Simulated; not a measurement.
**Scatterers in a linear Se chain**

Aim: how strongly do single defects scatter electrons in this chain?

Method: DFT LDA, plane waves, PAW; relaxation of a chain's period, in the first sound run; inputs show where later runs differ.

## 1. The starting structure

The cell holds 1 atom: 1 Se. Its edges and angles: a = 7.500 Å, b = 7.500 Å, c = 2.232 Å, α = 90.0°, β = 90.0°, γ = 90.0°. Vacuum lies along a and b. The structure's axis is c.

## 2. The relaxed wire

Band widths follow the bond lengths, so the chain is relaxed first. The atoms and the third cell vector are free; the box across stays fixed as vacuum. Moments are seeded so that a magnetic state can form if it lies lower. A Fermi-Dirac smearing is set since the result may be a metal. The pressure printed is a third of the stress's trace over the whole box, vacuum included; only the stress along the axis is relaxed.

input.yaml

```yaml
crystal:
  lattice:
    - [7.5, 0.0, 0.0]
    - [0.0, 7.5, 0.0]
    - [0.0, 0.0, 2.232]
  atoms:
    - { symbol: Se, position: [0.5, 0.5, 0.0], spin: 0.3 }
magnetization:
  spin_polarized: true
kpoints:
  mp_grid: { grid: [1, 1, 36] }
scf:
  occupations: { method: fermi_dirac, width: 0.05 }
hamiltonian:
  xc: lda
relax:
  cell: { fix: [a, b, alpha, beta, gamma] }
  max_steps: 60
```

Command:

```sh
$ dft run input.yaml --threads 4 --pin off --max-ram 8192MiB --backend cpu --events-out ev --progress --plain --runs-dir out
```

Numbers of over 12 decimals in the logs are rounded to 6 here.

Log:

```text
Engine: dft, aarch64-unknown-linux-gnu
Pseudopotentials: kind: paw
Pseudopotential: Se, paw, valence charge 16, recommended cutoff 420 eV (normal), Se.paw
Functional definition: SPW92
  exchange = slater_x
  correlation = pw_c
Crystal: 1 atoms, lattice volume = 125.550 Å³
Basis set: ecut = 420 eV, 2463 PW (Γ)
Bands: 13, of which v1, the nominal top of the filled ones, is band 8 counted from 1 (7 counted from 0)
Symmetry: 16 space group operations
Space group: P4/mmm (ITA 123), of the structure as read, at distance tolerance 5.0e-5 Å
Magnetic group: BNS 123.339 (UNI 999), of the structure as read, at distance tolerance 5.0e-5 Å
k-points: 19 of 36
Non-local potential: Se, projectors of the file, l = 0: 2, l = 1: 2, l = 2: 3, l = 3: 1
PAW form: soft (Blöchl's): semilocal exchange-correlation on the pseudo side does not see the compensation charge
PAW frozen core: Se, regenerated for the run's functional, and the local potential with it (the file was generated under x = pbe(κ = 0.804, μ = 0.219515), c = pbe(β = 0.066725))
PAW one-centre angular grid: Se, 590 points (default); XC on 64 Gauss nodes
Initial density: superposition of atomic densities (neutral atoms: chi_scale 0, normalization atom)
Starting moments: Σ|m| = 0.3 μB on 1 of 1 site
Initial wavefunctions: pseudopotential atomic-orbital guess
Functional: x = slater, c = lda
iter 1 solved again at ethr=1.95e-4 eV; its pass at ethr=3.10e-3 eV (dr2=3.12e-2 eV) is discarded
SCF iter   1: F=—  HF=-5382.329963 eV  |F-HF|=—  |Δ(HF+E_count)|=         —  Δρ=1.11e-2 (↑1.11e-2 ↓1.05e-2)  dr2=3.13e-2  dr2_m=1.29e-1  M=0.037 μB ∫|m|=0.038 μB  β_m=0.30  ethr=1.95e-4  ⟨swp⟩=1.1  Hψ=3866  notcnv=0
preconditioner: auto → Resta (q_TF=auto, 1.935 Å⁻¹)  ε∞=1.4  [insulator: Δε(μ)=0.350 eV  Ē_g=11.419 eV  σ=0.050 eV  W_gap=0.58  n_scr=20 (ndim 8)  ℏωp=7.4 eV  f_vac=0.711  D(μ)=0.72/eV (n_scr^D=4)  ε∞_Penn≈1.4  vacuum switching on, ρ_ref=9.5e-3 e/Å³]
spin=Collinear: Resta preconditioning applied to the charge; magnetization (m = ρ↑ − ρ↓) channel mixes plain (no charge-response kernel on spin).
SCF iter   2: F=—  HF=-5382.329884 eV  |F-HF|=—  |Δ(HF+E_count)|=   7.95e-5  Δρ=7.77e-3 (↑7.77e-3 ↓7.32e-3)  dr2=1.16e-2  dr2_m=6.34e-2  M=0.031 μB ∫|m|=0.032 μB  β_m=0.30  ethr=1.95e-4  ⟨swp⟩=2.2  Hψ=644  notcnv=0
SCF iter   3: F=—  HF=-5382.330763 eV  |F-HF|=—  |Δ(HF+E_count)|=   8.79e-4  Δρ=5.31e-3 (↑5.31e-3 ↓5.14e-3)  dr2=3.01e-4  dr2_m=3.13e-2  M=0.025 μB ∫|m|=0.026 μB  β_m=0.30  ethr=7.27e-5  ⟨swp⟩=2.0  Hψ=784  notcnv=0
SCF iter   4: F=—  HF=-5382.332659 eV  |F-HF|=—  |Δ(HF+E_count)|=   1.90e-3  Δρ=3.69e-3 (↑3.64e-3 ↓3.69e-3)  dr2=2.10e-5  dr2_m=1.54e-2  M=0.021 μB ∫|m|=0.021 μB  β_m=0.30  ethr=1.88e-6  ⟨swp⟩=2.0  Hψ=884  notcnv=0
SCF iter   5: F=—  HF=-5382.333631 eV  |F-HF|=—  |Δ(HF+E_count)|=   9.72e-4  Δρ=2.60e-3 (↑2.56e-3 ↓2.60e-3)  dr2=3.98e-6  dr2_m=7.64e-3  M=0.017 μB ∫|m|=0.017 μB  β_m=0.30  ethr=1.31e-7  ⟨swp⟩=1.8  Hψ=663  notcnv=0
SCF iter   6: F=—  HF=-5382.334133 eV  |F-HF|=—  |Δ(HF+E_count)|=   5.02e-4  Δρ=1.82e-3 (↑1.81e-3 ↓1.82e-3)  dr2=1.36e-7  dr2_m=3.79e-3  M=0.014 μB ∫|m|=0.014 μB  β_m=0.30  ethr=2.49e-8  ⟨swp⟩=2.0  Hψ=802  notcnv=0
SCF iter   7: F=—  HF=-5382.334399 eV  |F-HF|=—  |Δ(HF+E_count)|=   2.67e-4  Δρ=1.28e-3 (↑1.28e-3 ↓1.28e-3)  dr2=2.74e-8  dr2_m=1.88e-3  M=0.011 μB ∫|m|=0.011 μB  β_m=0.30  ethr=6.25e-10  ⟨swp⟩=4.9  Hψ=1557  notcnv=0
Mixer restart at iter 7: flushing history
spin-set hold released at iteration 7 (site moments contracting): the magnetisation degrees of freedom join the quasi-Newton model from the next iteration; the mixer history was flushed
SCF iter   8: F=—  HF=-5382.334543 eV  |F-HF|=—  |Δ(HF+E_count)|=   1.44e-4  Δρ=9.03e-4 (↑9.03e-4 ↓9.03e-4)  dr2=1.52e-8  dr2_m=9.39e-4  M=0.009 μB ∫|m|=0.009 μB  β_m=0.65  ethr=1.71e-10  ⟨swp⟩=4.7  Hψ=1470  notcnv=0
SCF iter   9: F=—  HF=-5382.334721 eV  |F-HF|=—  |Δ(HF+E_count)|=   1.78e-4  Δρ=6.01e-5 (↑6.01e-5 ↓5.97e-5)  dr2=2.52e-9  dr2_m=4.13e-6  M=0.002 μB ∫|m|=0.002 μB  β_m=0.82  ethr=9.53e-11  ⟨swp⟩=5.4  Hψ=1709  notcnv=0
SCF iter  10: F=—  HF=-5382.334725 eV  |F-HF|=—  |Δ(HF+E_count)|=   4.51e-6  Δρ=2.72e-5 (↑2.70e-5 ↓2.72e-5)  dr2=8.20e-10  dr2_m=8.43e-7  M=0.001 μB ∫|m|=0.001 μB  β_m=0.91  ethr=1.58e-11  ⟨swp⟩=4.7  Hψ=1504  notcnv=0
SCF iter  11: F=—  HF=-5382.334726 eV  |F-HF|=—  |Δ(HF+E_count)|=   1.30e-6  Δρ=2.47e-6 (↑2.47e-6 ↓1.96e-6)  dr2=3.71e-9  dr2_m=5.11e-9  M=0.000 μB ∫|m|=0.000 μB  β_m=0.86  ethr=5.12e-12  ⟨swp⟩=4.6  Hψ=1445  notcnv=0
SCF iter  12: F=—  HF=-5382.334726 eV  |F-HF|=—  |Δ(HF+E_count)|=  7.20e-10  Δρ=7.43e-7 (↑5.67e-7 ↓7.43e-7)  dr2=4.82e-10  dr2_m=4.22e-10  M=0.000 μB ∫|m|=0.000 μB  β_m=0.79  ethr=5.12e-12  ⟨swp⟩=3.3  Hψ=1279  notcnv=0
SCF iter  13: F=-5382.334726 eV  HF=-5382.334726 eV  |F-HF|=5.00e-11  |Δ(HF+E_count)|=  4.37e-10  Δρ=1.15e-7 (↑9.16e-8 ↓1.15e-7)  dr2=1.38e-11  dr2_m=1.02e-11  M=0.000 μB ∫|m|=0.000 μB  ethr=3.01e-12  ⟨swp⟩=3.0  Hψ=1188  notcnv=0
WARN: the starting moments were not kept: the SCF closed with an absolute magnetisation of 4.3e-6 μB, where they sum to 0.3 μB in size (1 site). That is at most 0.1 of that sum. Measured as dr2_m measures the in/out step, that magnetisation stands 4.3e-12 eV from none, at or under the dr2_threshold of 1.0e-7 eV: it is no larger than a step whose dr2_m would equal this threshold. The system may hold no moment; this SC [...]
SCF 1 converged in 13 iterations: F = -5382.334726 eV  dr2 = 1.38e-11
  greatest PAW one-centre occupation: 1.000 electrons in one spin orbital (limit 2), on the Se atom at site 0 (counted from 0), in its partial waves of l = 2
relax step   1: F+E_penalty+E_count = -5382.33472637 eV  Δ(F+E_penalty+E_count) = +0.000e0 eV  max|allowed force component| = 0.000e0 eV/Å  Δτ_max = 0.0000 Å  P = +1.802 GPa  Ω = 125.550 Å³  fix = [a, b, alpha, beta, gamma]  reactions: a +0.077, b +0.077 GPa  (13 SCF iters, dr2 threshold 1.00e-7 eV, accepted)
Crystal: 1 atoms, lattice volume = 130.428 Å³
Basis set: ecut = 420 eV, 2527 PW (Γ)
Initial density: handed on by an earlier stage of this run
Starting moments: Σ|m| = 0.3 μB on 1 of 1 site; this step starts from the density that it was given
Initial wavefunctions: those handed on with the density
iter 1 solved again at ethr=4.47e-5 eV; its pass at ethr=3.10e-3 eV (dr2=7.16e-3 eV) is discarded
SCF iter   1: F=—  HF=-5382.424663 eV  |F-HF|=—  |Δ(HF+E_count)|=         —  Δρ=1.12e-3 (↑8.62e-4 ↓1.12e-3)  dr2=7.56e-3  dr2_m=1.25e-4  M=-0.002 μB ∫|m|=0.002 μB  β_m=0.30  ethr=4.47e-5  ⟨swp⟩=1.7  Hψ=3524  notcnv=0
[...]
SCF iter   4: F=-5382.423038 eV  HF=-5382.423038 eV  |F-HF|=1.91e-8  |Δ(HF+E_count)|=   1.67e-8  Δρ=4.83e-6 (↑4.83e-6 ↓3.79e-6)  dr2=1.85e-8  dr2_m=1.49e-8  M=-0.000 μB ∫|m|=0.000 μB  β_m=0.69  ethr=6.25e-10  ⟨swp⟩=4.1  Hψ=1506  notcnv=0
iter 5 did not close the SCF: its close was put off for a magnetic moment that had not settled (scf_convergence_deferred on its scf_iter line)
SCF iter   5: F=-5382.423038 eV  HF=-5382.423038 eV  |F-HF|=6.65e-10  |Δ(HF+E_count)|=   2.14e-8  Δρ=7.84e-7 (↑7.84e-7 ↓6.47e-7)  dr2=2.67e-10  dr2_m=5.05e-10  M=-0.000 μB ∫|m|=0.000 μB  β_m=0.75  ethr=1.16e-10  ⟨swp⟩=1.7  Hψ=1507  notcnv=0
iter 6 did not close the SCF: its close was put off for a magnetic moment that had not settled (scf_convergence_deferred on its scf_iter line)
SCF iter   6: F=-5382.423038 eV  HF=-5382.423038 eV  |F-HF|=5.37e-11  |Δ(HF+E_count)|=  7.99e-10  Δρ=2.43e-7 (↑2.43e-7 ↓2.22e-7)  dr2=2.40e-12  dr2_m=6.37e-11  M=-0.000 μB ∫|m|=0.000 μB  β_m=0.88  ethr=1.67e-12  ⟨swp⟩=1.1  Hψ=1297  notcnv=0
SCF iter   7: F=-5382.423038 eV  HF=-5382.423038 eV  |F-HF|=9.09e-13  |Δ(HF+E_count)|=  8.82e-11  Δρ=3.92e-8 (↑3.24e-8 ↓3.92e-8)  dr2=1.83e-13  dr2_m=1.46e-12  M=-0.000 μB ∫|m|=0.000 μB  ethr=1.00e-12  ⟨swp⟩=1.3  Hψ=1227  notcnv=0
the starting moments were not kept: the SCF closed with an absolute magnetisation of 1.7e-6 μB, where they sum to 0.3 μB in size (1 site). That is at most 0.1 of that sum. Measured as dr2_m measures the in/out step, that magnetisation stands 7.2e-13 eV from none, at or under the dr2_threshold of 1.0e-7 eV: it is no larger than a step whose dr2_m would equal this threshold.
SCF 3 converged in 7 iterations: F = -5382.423038 eV  dr2 = 1.83e-13
relax step   3: F+E_penalty+E_count = -5382.42303818 eV  Δ(F+E_penalty+E_count) = -1.990e-3 eV  max|allowed force component| = 0.000e0 eV/Å  Δτ_max = 0.0000 Å  P = +0.101 GPa  Ω = 131.190 Å³  energy of the carried Pulay correction = -2.132e-4 eV  fix = [a, b, alpha, beta, gamma]  reactions: a +0.079, b +0.079 GPa  (7 SCF iters, dr2 threshold 1.00e-7 eV, accepted)
[...]
relax step   4: F+E_penalty+E_count = -5382.42312192 eV  Δ(F+E_penalty+E_count) = -8.374e-5 eV  max|allowed force component| = 0.000e0 eV/Å  Δτ_max = 0.0000 Å  P = +0.055 GPa  Ω = 131.385 Å³  energy of the carried Pulay correction = -2.203e-4 eV  fix = [a, b, alpha, beta, gamma]  reactions: a +0.079, b +0.079 GPa  (6 SCF iters, dr2 threshold 5.20e-8 eV, accepted)
Initial wavefunctions: pseudopotential atomic-orbital guess (no wavefunctions were taken with the density)
iter 1 solved again at ethr=1.39e-7 eV; its pass at ethr=3.10e-3 eV (dr2=2.22e-5 eV) is discarded
SCF iter   1: F=—  HF=-5382.419446 eV  |F-HF|=—  |Δ(HF+E_count)|=         —  Δρ=1.91e-4 (↑1.91e-4 ↓1.91e-4)  dr2=5.24e-6  dr2_m=1.48e-12  M=-0.000 μB ∫|m|=0.000 μB  β_m=0.30  ethr=1.39e-7  ⟨swp⟩=3.2  Hψ=4334  notcnv=0
preconditioner: auto → Resta (q_TF=auto, 1.921 Å⁻¹)  ε∞=1.4  [insulator: Δε(μ)=0.376 eV  Ē_g=12.712 eV  σ=0.050 eV  W_gap=0.75  n_scr=20 (ndim 8)  ℏωp=7.9 eV  f_vac=0.718  D(μ)=0.85/eV (n_scr^D=4)  ε∞_Penn≈1.4  vacuum switching on, ρ_ref=1.2e-2 e/Å³]
spin=Collinear: Resta preconditioning applied to the charge; magnetization (m = ρ↑ − ρ↓) channel mixes plain (no charge-response kernel on spin).
SCF iter   2: F=—  HF=-5382.421123 eV  |F-HF|=—  |Δ(HF+E_count)|=   1.68e-3  Δρ=1.34e-4 (↑1.34e-4 ↓1.34e-4)  dr2=2.10e-6  dr2_m=9.60e-13  M=-0.000 μB ∫|m|=0.000 μB  β_m=0.54  ethr=3.27e-8  ⟨swp⟩=1.8  Hψ=558  notcnv=0
SCF iter   3: F=—  HF=-5382.423136 eV  |F-HF|=—  |Δ(HF+E_count)|=   2.01e-3  Δρ=2.55e-5 (↑2.55e-5 ↓2.55e-5)  dr2=1.18e-7  dr2_m=2.15e-13  M=-0.000 μB ∫|m|=0.000 μB  β_m=0.66  ethr=1.32e-8  ⟨swp⟩=2.7  Hψ=834  notcnv=0
SCF iter   4: F=—  HF=-5382.423321 eV  |F-HF|=—  |Δ(HF+E_count)|=   1.85e-4  Δρ=1.77e-6 (↑1.76e-6 ↓1.77e-6)  dr2=9.31e-9  dr2_m=3.68e-14  M=-0.000 μB ∫|m|=0.000 μB  β_m=0.64  ethr=7.38e-10  ⟨swp⟩=2.4  Hψ=788  notcnv=0
SCF iter   5: F=—  HF=-5382.423323 eV  |F-HF|=—  |Δ(HF+E_count)|=   2.24e-6  Δρ=3.51e-7 (↑3.50e-7 ↓3.51e-7)  dr2=1.10e-9  dr2_m=1.33e-14  M=-0.000 μB ∫|m|=0.000 μB  β_m=0.79  ethr=5.82e-11  ⟨swp⟩=2.2  Hψ=797  notcnv=0
SCF iter   6: F=-5382.423323 eV  HF=-5382.423323 eV  |F-HF|=5.18e-11  |Δ(HF+E_count)|=   5.38e-8  Δρ=2.56e-8 (↑2.56e-8 ↓2.45e-8)  dr2=4.50e-12  dr2_m=1.00e-15  M=-0.000 μB ∫|m|=0.000 μB  ethr=1.00e-12  ⟨swp⟩=4.8  Hψ=1963  notcnv=0
the starting moments were not kept: the SCF closed with an absolute magnetisation of 4.1e-8 μB, where they sum to 0.3 μB in size (1 site). That is at most 0.1 of that sum. Measured as dr2_m measures the in/out step, that magnetisation stands 4.1e-16 eV from none, at or under the dr2_threshold of 1.0e-11 eV: it is no larger than a step whose dr2_m would equal this threshold.
SCF 5 converged in 6 iterations: F = -5382.423323 eV  dr2 = 4.50e-12
relax step   5: F+E_penalty+E_count = -5382.42332346 eV  Δ(F+E_penalty+E_count) = -2.015e-4 eV  max|allowed force component| = 0.000e0 eV/Å  Δτ_max = 0.0000 Å  P = +0.054 GPa  Ω = 131.385 Å³  fix = [a, b, alpha, beta, gamma]  reactions: a +0.079, b +0.079 GPa  stress off target by 4.72e-3 GPa on what of the cell is left free  SCF on the basis re-selected at this cell (its energy is not comparable with the rows above)  (6 SCF iters)
basis re-selected at this cell: Δ(F+E_penalty+E_count) = -2.015e-4 eV, ΔP = -0.001 GPa vs the last step (what re-selecting the basis moved, of the pressure what is left beyond the Pulay correction that the steps carried, after the strain that the cell walked since its last selection, with what the two solves' SCF thresholds leave and, on support functions, any second-order correction that the steps lacked; it is no measure of the basis error at this ecutwfc). The dense FFT grid was sized anew with the basis: this SCF ran on 54×54×16 points, the steps before it on 54×54×15, so part of this shift can come from that change (see relax.cell in the input reference). [rest of the remark cut]
SCF converged after 6 iterations
Magnetization: -0.0000 μB (8.0000 up, 8.0000 down)
Absolute magnetization: 0.0000 μB (∫|ρ↑−ρ↓|, with the PAW one-centre terms)
Spin contamination: 0.0000 ħ² per cell (⟨S²⟩ above its minimum at these occupations)
Per-site moments (μB) at R_I (Å): [(-2.1000210012670574e-8, 0.963488)]
Free energy (F): -5382.423323 eV
Harris-Foulkes:  -5382.423323 eV  (|F-HF|=5.18e-11)
Internal energy: -5382.416817 eV  (E = F + TS)
E sigma→0 (E₀):  -5382.420070 eV
Entropy (-TS):   -0.006507 eV (-6.507 meV/atom)
Fermi energy:    -3.011503 eV
--- Per-component energies (eV) ---
  E_band       = -566.497716
  E_kinetic    = 117.552338
  E_local      = -4937.006945  (includes V_loc(G=0)·N_el)
  E_nonlocal   = -587.889733
  E_hartree    = 2362.669287
  E_xc         = -102.171789
  E_vxc        = -96.606376  (∫ρ·V_xc dr)
  E_paw        = -1827.629182  (= ΣΔE_a)
  E_vpaw       = 212.115198  (= ΣTr[D̂ρ^β])
  E_aug_tail   = -0.000618  (compensation charges beyond the density's cutoff)
  E_ewald      = -410.157536
  E_core_change = 2.217362  (= ΣΔE_core)
  E_smearing   = -0.006507  (= −TS)
  E_closure    = 0.000000  (closes the sum)
  Σ components = -5382.423323   (vs F -5382.423323, Δ=0.00e0)
--- Forces (eV/Å), atoms counted from 1 ---
  atom   1  Se    -0.00000000    -0.00000000     0.00000000
  max |Σ_I F_I| component: 2.78e-28 eV/Å
--- Stress (GPa, compression-positive) ---
        0.079030       0.000000       0.000000
        0.000000       0.079030       0.000000
        0.000000       0.000000       0.004718
  P = ⅓ Tr σ = 0.0543 GPa (0.543 kbar)
--- Relaxed structure (4 steps of the walk, 4 accepted, 1 SCFs on fresh bases) ---
  F+E_penalty+E_count = -5382.42332346 eV   max|allowed force component| = 0.000e0 eV/Å   (the final SCF, on the basis selected at the relaxed cell)
  cell:  # Å, volume = 131.3847 Å³
    - [7.5, 0.0, 0.0]
    - [0.0, 7.5, 0.0]
    - [0.0, 0.0, 2.335728]
  atoms:
    - { symbol: Se, position: [0.500000, 0.500000, 0.0] }
```

Run time: 10 s. Hardware: 4 threads of Arm Neoverse V1, shared host; peak memory 0.37 GiB; 20 s of CPU time.

Relaxation path:

```
step  energy less that of the first step (eV)  largest force component (eV/Å)  pressure (GPa)  volume (Å³)
   1                                   0.0000                          0.0000            1.80       125.55
   2                                  -0.0863                          0.0000            0.29       130.43
   3                                  -0.0883                          0.0000            0.10       131.19
   4                                  -0.0884                          0.0000            0.05       131.38
  5*                                  -0.0886                          0.0000            0.05       131.38
```

Relaxation steps marked * repeat the geometry before them on a plane-wave basis chosen anew for their cell, so energy and pressure can jump there.

```
cell as run  before  after  change
      c (Å)   2.232  2.336  +4.6 %
```

The relaxed structure:

```cif
data_structure
_symmetry_space_group_name_H-M 'P 1'
_symmetry_Int_Tables_number 1
_cell_length_a 7.5000
_cell_length_b 7.5000
_cell_length_c 2.3357
_cell_angle_alpha 90.000
_cell_angle_beta 90.000
_cell_angle_gamma 90.000
_cell_volume 131.38
loop_
_atom_site_label
_atom_site_type_symbol
_atom_site_fract_x
_atom_site_fract_y
_atom_site_fract_z
_atom_site_occupancy
Se1 Se 0.50000 0.50000 0.00000 1
```

This step gave:

```yaml
energy_at_zero_smearing: -5382.4201 eV
cell_length_along_the_wire: 2.336 Å
```

The cell's length comes to 2.336 Å with no moment.

[end of part 1 of 5]

[Logs are printed without paths, hosts, clocks, repeated set-up lines and the standing remarks that a program may print on its own settings, such as how far it seeks lower states.]

[Hosts, paths, dates, database ids (printed as entryN), source tags and the programs' standing remarks are cut or masked in the printed files.]
